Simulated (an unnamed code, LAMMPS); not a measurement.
# A frame of liquid 66SiO2-6Al2O3-6FeO-9MgO-9CaO-3K2O (mol %) from 1700 K, run at 300 K (92 atoms): a short ab initio trajectory, part 3 of 3

Aim: follow a frame of liquid 66SiO2-6Al2O3-6FeO-9MgO-9CaO-3K2O (mol %) from 1700 K, run at 300 K (92 atoms) for a short time with forces from DFT, then look at structure and electrons in the last frame.

unnamed code; Kohn-Sham DFT, PBE, PAW (set soft_2), plane waves.

The cell: 21 Si, 4 Al, 2 Fe, 3 Mg, 3 Ca, 2 K and 57 O. The network of bonds at the start is that of the classical potential that made the cell. The cell was made at 1700 K but the dynamics is set to 300 K: the trajectory isn't one at 1700 K. Without a Hubbard term or exact exchange, open shells on Fe are likely too delocalised. Sampling is at Γ alone, for a cell whose shortest periodic width is 11 Å.

So far, density (g/cm³): step 5 (local order late in the run) 2.48.

## 6. Single point at the last frame

The last frame is solved once more, with the analyses that the dynamics left out.

File input.yaml:

```yaml
crystal:
  lattice:
    - [11.00931, 0.0, 0.0]
    - [0.0, 11.00931, 0.0]
    - [0.0, 0.0, 11.00931]
  atoms:
    - { symbol: Si, position: [0.08083, 0.07539, 0.64129] }
    - { symbol: Si, position: [0.45693, 0.47755, 0.44991] }
    - { symbol: Si, position: [0.03583, 0.71187, 0.01268] }
    - { symbol: Si, position: [0.45168, 0.45441, 0.14687] }
    - { symbol: Si, position: [0.04612, 0.51723, 0.39886] }
    - { symbol: Si, position: [0.4233, 0.83018, 0.27385] }
    - { symbol: Si, position: [0.78395, 0.63566, 0.34005] }
    - { symbol: Si, position: [0.50085, 0.2008, 0.12207] }
    - { symbol: Si, position: [0.82479, 0.36342, 0.83409] }
    - { symbol: Si, position: [0.0415, 0.25788, 0.01398] }
    - { symbol: Si, position: [0.67933, 0.14599, 0.74361] }
    - { symbol: Si, position: [0.47131, 0.20505, 0.40329] }
    - { symbol: Si, position: [0.00583, 0.03577, 0.38071] }
    - { symbol: Si, position: [0.53219, 0.85501, 0.54968] }
    - { symbol: Si, position: [0.95069, 0.3436, 0.58354] }
    - { symbol: Si, position: [0.89343, 0.84579, 0.2195] }
    - { symbol: Si, position: [0.3743, 0.91672, 0.76941] }
    - { symbol: Si, position: [0.64785, 0.62035, 0.59054] }
    - { symbol: Si, position: [0.16443, 0.47536, 0.14311] }
    - { symbol: Si, position: [0.30756, 0.18713, 0.90448] }
    - { symbol: Si, position: [0.2695, 0.67776, 0.42482] }
    - { symbol: Al, position: [0.77753, 0.19797, 0.4668] }
    - { symbol: Al, position: [0.10519, 0.86635, 0.80203] }
    - { symbol: Al, position: [0.61614, 0.67016, 0.13226] }
    - { symbol: Al, position: [0.77478, 0.63851, 0.87274] }
    - { symbol: Fe, position: [0.80307, 0.10924, 0.08751], spin: -4.0 }
    - { symbol: Fe, position: [0.79446, 0.94097, 0.66621], spin: -4.0 }
    - { symbol: Mg, position: [0.26921, 0.01522, 0.42594] }
    - { symbol: Mg, position: [0.37574, 0.16001, 0.65309] }
    - { symbol: Mg, position: [0.07942, 0.80783, 0.5493] }
    - { symbol: Ca, position: [0.613, 0.91156, 0.96856] }
    - { symbol: Ca, position: [0.68307, 0.9813, 0.32538] }
    - { symbol: Ca, position: [0.18056, 0.01522, 0.11515] }
    - { symbol: K, position: [0.52087, 0.49998, 0.82708] }
    - { symbol: K, position: [0.16367, 0.51261, 0.80199] }
    - { symbol: O, position: [0.33361, 0.5589, 0.48748] }
    - { symbol: O, position: [0.33128, 0.06367, 0.83041] }
    - { symbol: O, position: [0.53736, 0.15188, 0.71689] }
    - { symbol: O, position: [0.95637, 0.75725, 0.12717] }
    - { symbol: O, position: [0.57782, 0.49229, 0.5412] }
    - { symbol: O, position: [0.63619, 0.12723, 0.10173] }
    - { symbol: O, position: [0.84465, 0.33798, 0.47913] }
    - { symbol: O, position: [0.25124, 0.83809, 0.7518] }
    - { symbol: O, position: [0.40483, 0.10616, 0.4846] }
    - { symbol: O, position: [0.45538, 0.20048, 0.26133] }
    - { symbol: O, position: [0.74942, 0.47231, 0.89671] }
    - { symbol: O, position: [0.93537, 0.28517, 0.91181] }
    - { symbol: O, position: [0.87157, 0.10755, 0.36735] }
    - { symbol: O, position: [0.47843, 0.48661, 0.29831] }
    - { symbol: O, position: [0.70166, 0.58447, 0.2325] }
    - { symbol: O, position: [0.11682, 0.82545, 0.96138] }
    - { symbol: O, position: [0.54161, 0.79298, 0.19081] }
    - { symbol: O, position: [0.3402, 0.70082, 0.29592] }
    - { symbol: O, position: [0.12981, 0.09421, 0.3205] }
    - { symbol: O, position: [0.8937, 0.4137, 0.71193] }
    - { symbol: O, position: [0.01349, 0.21428, 0.62603] }
    - { symbol: O, position: [0.74594, 0.63704, 0.48558] }
    - { symbol: O, position: [0.44421, 0.92646, 0.64052] }
    - { symbol: O, position: [0.7749, 0.1168, 0.61549] }
    - { symbol: O, position: [0.12567, 0.63916, 0.42889] }
    - { symbol: O, position: [0.98136, 0.1596, 0.11169] }
    - { symbol: O, position: [0.21779, 0.08263, 0.5967] }
    - { symbol: O, position: [0.71599, 0.62409, 0.71455] }
    - { symbol: O, position: [0.52803, 0.71478, 0.59716] }
    - { symbol: O, position: [0.79471, 0.78299, 0.31717] }
    - { symbol: O, position: [0.72626, 0.01515, 0.81221] }
    - { symbol: O, position: [0.05757, 0.43759, 0.52378] }
    - { symbol: O, position: [0.05541, 0.01987, 0.77296] }
    - { symbol: O, position: [0.33434, 0.94827, 0.25554] }
    - { symbol: O, position: [0.54184, 0.34254, 0.10117] }
    - { symbol: O, position: [0.25398, 0.8186, 0.47998] }
    - { symbol: O, position: [0.0291, 0.99087, 0.51873] }
    - { symbol: O, position: [0.69184, 0.72356, 0.99214] }
    - { symbol: O, position: [0.71845, 0.26286, 0.82209] }
    - { symbol: O, position: [0.01539, 0.79095, 0.70495] }
    - { symbol: O, position: [0.91376, 0.56448, 0.35276] }
    - { symbol: O, position: [0.93081, 0.67809, 0.91203] }
    - { symbol: O, position: [0.62508, 0.17212, 0.42046] }
    [... 8 atom lines left out ...]
    - { symbol: O, position: [0.32064, 0.31133, 0.83033] }
    - { symbol: O, position: [0.81479, 0.95107, 0.15787] }
    - { symbol: O, position: [0.12079, 0.44876, 0.28108] }
    - { symbol: O, position: [0.49403, 0.859, 0.40658] }
    - { symbol: O, position: [0.42407, 0.3318, 0.47914] }
    - { symbol: O, position: [0.68538, 0.8902, 0.54421] }
magnetization:
  spin_polarized: true
kpoints:
  mp_grid: { grid: [1, 1, 1] }
hamiltonian:
  xc: pbe
scf:
  occupations: { method: gaussian, width: 0.05 }
  lower_state_search: "off"
output:
  forces: true
  stress: true
  populations: true
  dos:
    method: { smearing: { sigma: 0.1 } }
    de: 0.1
    projected: { site_lists: { Al: [Al], Ca: [Ca], Fe: [Fe], K: [K], Mg: [Mg] } }
  eigenvalues: true
  write_density: true
  write_potential: true
  volumetric_format: npy
  elf: true
```

On the command line:

```sh
$ dft run input.yaml --threads 4 --pin off --max-ram 15872MiB --backend cpu --events-out ev --progress --plain --runs-dir out
```

Numbers of over 12 decimals in the logs are rounded to 6 here.

The log of the run:

```text
[...]
Crystal: 92 atoms, lattice volume = 1334.382 Å³
Basis set: ecut = 420 eV, 26001 PW (Γ), exchange–correlation on 150×150×150 points (8 copies of the dense FFT grid, shifted against one another)
Bands: 370, of which v1, the nominal top of the filled ones, is band 274 counted from 1 (273 counted from 0)
Symmetry: 1 space group operations
[...]
k-points: 1
[...]
Starting moments: Σ|m| = 8 μB on 2 of 92 sites
[...]
SCF iter   1: F=—  HF=-71304.126659 eV  |F-HF|=—  |Δ(HF+E_count)|=         —  Δρ=1.48e-1 (↑1.48e-1 ↓6.04e-2)  dr2=8.55e2  dr2_m=3.85e1  M=-0.000 μB ∫|m|=0.525 μB  β_m=0.30  ethr=3.10e-3  ⟨swp⟩=8.0  Hψ=3729  notcnv=0  defer=121
[...]
SCF iter  40: F=-71197.805913 eV  HF=-71197.805913 eV  |F-HF|=2.95e-8  |Δ(HF+E_count)|=   3.33e-8  Δρ=1.57e-6 (↑1.57e-6 ↓9.20e-7)  dr2=4.25e-8  dr2_m=5.00e-9  M=-8.000 μB ∫|m|=8.132 μB  ethr=1.82e-11  ⟨swp⟩=22.0  Hψ=7104  notcnv=0
SCF 1 converged in 40 iterations: F = -71197.805913 eV  dr2 = 4.25e-8
[...]
WARN: The input density's exchange-correlation potential varies sharply where the density is thin. Do not read a vacuum level from v_tot or v_xc, or from such a field of the output density. On a cell that repeats whose density bears no net charge and no dipole along the vacuum's axis use v_es (v_loc + v_h of the components); [...]
SCF converged after 40 iterations
Magnetization: -8.0000 μB (270.0000 up, 278.0000 down)
Absolute magnetization: 8.1329 μB (∫|ρ↑−ρ↓|, with the PAW one-centre terms)
[...]
Per-site moments (μB) at R_I (Å): [(8.689272316863733e-5, 0.654941), (-1.3008036551287741e-6, 0.691202), (-2.7615277531310917e-5, 0.665600), (-8.245042319824546e-5, 0.659801), (-1.1185814612440263e-6, 0.671703), [...]
Free energy (F): -71197.805913 eV
[...]
Internal energy: -71197.798669 eV  (E = F + TS)
E sigma→0 (E₀):  -71197.802291 eV
Entropy (-TS):   -0.007245 eV (-0.079 meV/atom)
Fermi energy:    5.665806 eV
[...]
--- Forces (eV/Å), atoms counted from 1 ---
  atom   1  Si    -0.33078213     2.01458560    -0.42240266
  atom   2  Si    -0.01364111    -1.29048039    -0.90465858
  atom   3  Si    -0.88854435    -0.33520574    -0.34998639
  atom   4  Si    -0.02578918     1.32138384     1.60934305
  atom   5  Si     0.30029600    -0.54995977    -1.61729326
  atom   6  Si    -1.40119980    -0.56403809     1.29634264
  atom   7  Si     0.02018672    -0.74920126     1.92875215
  atom   8  Si     1.45310791    -0.79325589    -1.02425649
  atom   9  Si     1.00877012    -0.40859598     1.44235209
  atom  10  Si    -1.13469008    -3.70090558    -0.69568725
  atom  11  Si     0.03336107    -2.58691449    -1.43030547
  atom  12  Si     2.53166226     0.37126202     3.24358751
  atom  13  Si     0.33207821     0.95214723    -3.11821340
  atom  14  Si     2.37235655    -0.14266471     0.21759548
[...]
atom  91  O      0.45848418    -0.01031092    -1.15755785
  atom  92  O     -2.17919349     0.03596344    -0.37576744
  max |Σ_I F_I| component: 4.78e-5 eV/Å
--- Stress (GPa, compression-positive) ---
       -3.634677       3.312251      -0.404172
        3.312258      -0.673692       0.181424
       -0.404179       0.181399      -2.241638
  P = ⅓ Tr σ = -2.1833 GPa (-21.833 kbar)
--- Band table (eV) ---
[...]
--- Löwdin populations: 92 sites ---
  site symbol       q [e]    m [muB]
     0     Si      2.3461     0.0004
     1     Si      2.2820     0.0000
     2     Si      2.2997    -0.0000
[...]
91      O      6.8808    -0.1623
  spilling = 0.011753 (of n_electrons = 548.000000)
```

It took 76 s on 4 threads of Arm Neoverse V2, shared host; peak memory 2.9 GiB; 5 min of CPU time.

The program notes that the exchange-correlation potential is rough where the density is thin.

Read from the output:

```yaml
free_energy: -71197.8059 eV
free_energy_per_atom: -773.8892 eV/atom
scf_cycles: 40
pressure: -2.183 GPa
r_m_s_force_component: 0.989 eV/Å
longest_force: 4.131 eV/Å
fermi_energy: 5.666 eV
levels_partly_filled_by_over_2_per_cent: 2
total_moment: -8 μB
absolute_moment: 8.133 μB
spilling_of_the_projection: 0.01175
```

Length of the force by element:

| element | coordination | atoms | mean length of the force (eV/Å) | spread | least | most |
| --- | --- | --- | --- | --- | --- | --- |
| Al | all | 4 | 1.90 | 0.899 | 1.06 | 3.39 |
| Ca | all | 3 | 0.962 | 0.127 | 0.797 | 1.11 |
| Fe | all | 2 | 1.28 | 0.933 | 0.344 | 2.21 |
| K | all | 2 | 0.448 | 0.204 | 0.244 | 0.652 |
| Mg | all | 3 | 0.656 | 0.415 | 0.105 | 1.11 |
| O | all | 57 | 1.36 | 0.611 | 0.137 | 2.88 |
| Si | all | 21 | 2.21 | 0.814 | 0.988 | 4.13 |

Löwdin charges by element (they lack the spilled electrons, 0.070 e an atom on average):

| element | coordination | atoms | mean charge (e) | spread | least | most |
| --- | --- | --- | --- | --- | --- | --- |
| Al | all | 4 | 1.30 | 0.0296 | 1.25 | 1.33 |
| Ca | all | 3 | 1.78 | 0.0028 | 1.78 | 1.78 |
| Fe | all | 2 | 1.18 | 0.0206 | 1.16 | 1.20 |
| K | all | 2 | 0.894 | 1.0e-4 | 0.894 | 0.894 |
| Mg | all | 3 | 1.65 | 0.0108 | 1.63 | 1.66 |
| O | all | 57 | -0.854 | 0.0815 | -1.09 | -0.755 |
| Si | all | 21 | 1.69 | 0.0433 | 1.61 | 1.77 |

Magnetic moments by element:

| element | coordination | atoms | mean moment (μB) | spread | least | most |
| --- | --- | --- | --- | --- | --- | --- |
| Al | all | 4 | -3.0e-4 | 5.0e-4 | -0.0011 | 0 |
| Ca | all | 3 | -9.0e-4 | 4.0e-4 | -0.0015 | -6.0e-4 |
| Fe | all | 2 | -3.09 | 3.0e-4 | -3.09 | -3.09 |
| K | all | 2 | 0 | 0 | 0 | 0 |
| Mg | all | 3 | 0 | 0 | 0 | 0 |
| O | all | 57 | -0.009 | 0.0234 | -0.0965 | 7.0e-4 |
| Si | all | 21 | -5.0e-4 | 0.0011 | -0.0035 | 1.0e-4 |

Density of states as counts of states in windows of 1 eV (from the Fermi level), total and the larger projections:

| from (eV) | to (eV) | total up | total down | Fe d |
| --- | --- | --- | --- | --- |
| -18 | -17 | 1.9 | 1.9 | 0.0 |
| -17 | -16 | 0.0 | 0.0 | 0.0 |
| -16 | -15 | 1.8 | 1.8 | 0.0 |
| -15 | -14 | 4.1 | 4.1 | 0.0 |
| -14 | -13 | 0.0 | 0.0 | 0.0 |
| -13 | -12 | 0.9 | 0.9 | 0.0 |
| -12 | -11 | 5.8 | 5.8 | 0.0 |
| -11 | -10 | 5.5 | 5.6 | 0.0 |
| -10 | -9 | 7.1 | 7.2 | 0.0 |
| -9 | -8 | 12.8 | 13.2 | 0.1 |
| -8 | -7 | 14.4 | 14.4 | 0.4 |
| -7 | -6 | 21.1 | 22.2 | 0.6 |
| -6 | -5 | 30.6 | 31.7 | 1.3 |
| -5 | -4 | 34.2 | 34.0 | 1.4 |
| -4 | -3 | 29.2 | 28.9 | 2.0 |
| -3 | -2 | 9.4 | 14.1 | 3.3 |
| -2 | -1 | 0.0 | 3.1 | 1.6 |
| -1 | 0 | 2.0 | 0.0 | 1.8 |
| 0 | 1 | 6.5 | 0.3 | 5.4 |
| 1 | 2 | 2.5 | 0.7 | 1.3 |
| 2 | 3 | 5.7 | 6.2 | 0.1 |
| 3 | 4 | 12.9 | 13.4 | 0.1 |
| 4 | 5 | 17.5 | 16.9 | 0.1 |

Between -26 and -18 eV lie 128 more states.

The stored curve holds about 498 of the 548 electrons; the rest, give or take the few that broadening carries across the Fermi level, lie in deeper levels below its range.

Not all projections were asked for or kept, so they needn't add up to the total.

The levels nearest the highest filled one (over half full), pooled over k-points and spins:

```csv
level less the highest filled one (eV),occupation
-2.04,1
-1.81,1
-1.66,1
-1.44,1
-0.726,1
0,0.95
0.117,0.05
0.355,0
0.601,0
0.720,0
0.745,0
0.841,0
```

Spin density in the ab plane at fractional z = 0.115, with atoms of Si and Al and Ca and O within 0.2 Å of it.

Values in e/Å³, 13 rows by 16 columns, each cell a mean:
```
 0.0  0.0  0.0  0.0  0.0  0.0  0.0  0.0  0.0  0.0  0.0  0.0  0.0  0.0  0.0  0.0
 0.0  0.0  0.0  0.0  0.0  0.0  0.0  0.0  0.0  0.0  0.0  0.0  0.0  0.0  0.0  0.0
 0.0  0.0  0.0  0.0  0.0  0.0  0.0  0.0  0.0  0.0  0.0  0.0  0.0  0.0  0.0  0.0
 0.0  0.0  0.0  0.0  0.0  0.0  0.0  0.0  0.0  0.0  0.0  0.0  0.0  0.0  0.0  0.0
 0.0  0.0  0.0  0.0  0.0  0.0  0.0  0.0  0.0  0.0  0.0  0.0  0.0  0.0  0.0  0.0
 0.0  0.0  0.0  0.0  0.0  0.0  0.0  0.0  0.0  0.0  0.0  0.0  0.0  0.0  0.0  0.0
 0.0  0.0  0.0  0.0  0.0  0.0  0.0  0.0  0.0  0.0  0.0  0.0  0.0  0.0  0.0  0.0
 0.0  0.0  0.0  0.0  0.0  0.0  0.0  0.0  0.0  0.0  0.0  0.0  0.0  0.0  0.0  0.0
 0.0  0.0  0.0  0.0  0.0  0.0  0.0  0.0  0.0  0.0  0.0  0.0  0.0  0.0  0.0  0.0
 0.0  0.0  0.0  0.0  0.0  0.0  0.0  0.0  0.0  0.0  0.0  0.0  0.0  0.0  0.0  0.0
 0.0  0.0  0.0  0.0  0.0  0.0  0.0  0.0  0.0  0.0  0.0  0.0 -0.3 -0.3  0.0 -0.1
 0.0  0.0  0.0  0.0  0.0  0.0  0.0  0.0  0.0  0.0 -0.1 -0.1 -1.8 -1.7 -0.1  0.0
 0.0  0.0  0.0  0.0  0.0  0.0  0.0  0.0  0.0  0.0  0.0  0.0 -0.2 -0.2  0.0  0.0
```
Columns run along a (11.0 Å), rows up along b (11.0 Å). Atoms in or near the plane, at fractional coordinates: Si at (0.50, 0.20), Al at (0.62, 0.67), Ca at (0.18, 0.02), O at (0.96, 0.76), O at (0.64, 0.13), O at (0.98, 0.16), O at (0.54, 0.34), O at (0.30, 0.43).

Valence density in the ab plane at fractional z = 0.115, with atoms of Si and Al and Ca and O within 0.2 Å of it. It is the smooth field of the valence electrons, not physical close to the nuclei.

Ten steps, logarithmic in the rise over the least value, from '_' (0 e/Å³) to '@' (14 e/Å³), each cell a mean:
```
______--++##**++::__________________________..--++**++--..____
______..::----::____________________________..--++**++--..____
__________________________________..__________..------::....__
::..__________________________..::::....________......::::--::
==::..______________________..::----::..____________..::++****
**--..______________________..::----::......________..--**%%%%
++--......____________________..::::..........______..::++##**
::::::----::..______________........____......________..::----
..::==****++::..__________..::----::..__......______________..
__::==**##++--..________..--++**++==::........________________
__..--==++==::......__....--++**++--::..______________________
__..::::--::::::----::::::--==++==::..________________________
__..::::::..::==++****==--::::::::..__________________________
..::====--::--==##%%##++--::::------::________________________
..--==++==::::--++##**==::::--++****==::______________________
..::------......::--::......--**%%%%**--..____________________
....::::..________________..--++****++::______________________
::::....________________....::--====::..__________________..::
++--::..____________..::::::::....::::::::....__........::==++
##++::..__________..::--==--::..::--==++++==::::====--::==**%%
##++::..__________..::====--::::::==**##%%**==++%%@@**--==**%%
==::....::==--::......::::::......--++####++--**@@@@##--::--==
......--**####++::____....________..::----::::--****==::......
____..==##%%%%**--..__________________........::--==--::..____
```
Columns run along a (11.0 Å), rows up along b (11.0 Å). Atoms in or near the plane, at fractional coordinates: Si at (0.50, 0.20), Al at (0.62, 0.67), Ca at (0.18, 0.02), O at (0.96, 0.76), O at (0.64, 0.13), O at (0.98, 0.16), O at (0.54, 0.34), O at (0.30, 0.43).

Mean Löwdin charges: Al +1.30, Ca +1.78, Fe +1.18, K +0.89, Mg +1.65, O -0.85 e (they miss 1.2 % of the electrons, so they add up to more than the cell's charge). The cell holds a total moment of -8.00 μB; no search proves this magnetic order the lowest.

Local excerpt of 9 atoms (numbers count through the whole input) about O75, whose charge lies farthest from its element's mean; x, y, z are measured from there.

```
atom      x      y      z  distance (Å)  Löwdin charge (e)  moment (μB)     Fx     Fy  Fz (eV/Å)
 O75   0.00   0.00   0.00          0.00              -1.09        -0.01  -1.26  -0.89      -1.33
Al23   0.99   0.83   1.07          1.68               1.25         0.00  -0.18   0.58       0.87
Mg30   0.70   0.19  -1.71          1.86               1.65         0.00   0.81  -0.11      -0.74
 O68   0.44   2.52   0.75          2.67              -0.82         0.00  -0.13   0.02      -0.03
 O43   2.60   0.52   0.52          2.70              -0.85         0.00   0.87   0.52      -0.03
 O77  -0.93  -1.24   2.28          2.76              -0.82         0.00   0.54  -1.10       0.17
Fe27  -2.43   1.65  -0.43          2.97               1.20        -3.09   0.03  -0.29       0.18
 O72   0.15   2.20  -2.05          3.01              -0.87         0.00  -0.65  -0.64       2.02
 O51   1.12   0.38   2.82          3.06              -0.87         0.00  -0.18   0.24       0.24
```

## 7. Summary of results

```
mean temperature, second half  : 738.2 K
temperature swing, second half : 91.23 K
free energy per atom           : -773.8892 eV/atom
pressure                       : -2.183 GPa
r.m.s. force component         : 0.989 eV/Å
wall time of the 3 DFT runs    : 58 min
```

In words: Over the second half of 100 fs the temperature averages 738 K, falling from about 890 to 648 K (means over the first and last quarter of that half). The mean temperature of 738 K lies well off the 300 K of the input, so the thermostat hasn't yet brought the run to equilibrium. The run spans 0.10 ps, too short for its means to be equilibrium values. 2 levels are partly filled by over 2 % (at Γ alone), and the list of levels jumps by 0.73 eV between -0.73 and +0.00 eV: the Fermi level sits among few, sparse states, as in an open d or f shell, at a band edge, among defect levels or in a metal whose levels bunch into shells on a coarse mesh. The cell holds a total moment of -8.00 μB; no search proves this magnetic order the lowest.

What to keep in mind: In the spin-polarised runs the search for a state of lower energy was switched off. The run was spin polarised, started with 2 parallel moments, ending at -8.0 μB in the cell; that starting order needn't be the real material's, and it bears on forces, charges and levels. The pressure of -2.2 GPa is that of one thermal frame at a volume set beforehand, without the kinetic term.

[Logs are printed without paths, hosts, clocks, repeated set-up lines and the standing remarks that a program may print on its own settings, such as how far it seeks lower states.]

[Hosts, paths, dates, database ids (printed as entryN), source tags and the programs' standing remarks are cut or masked in the printed files.]
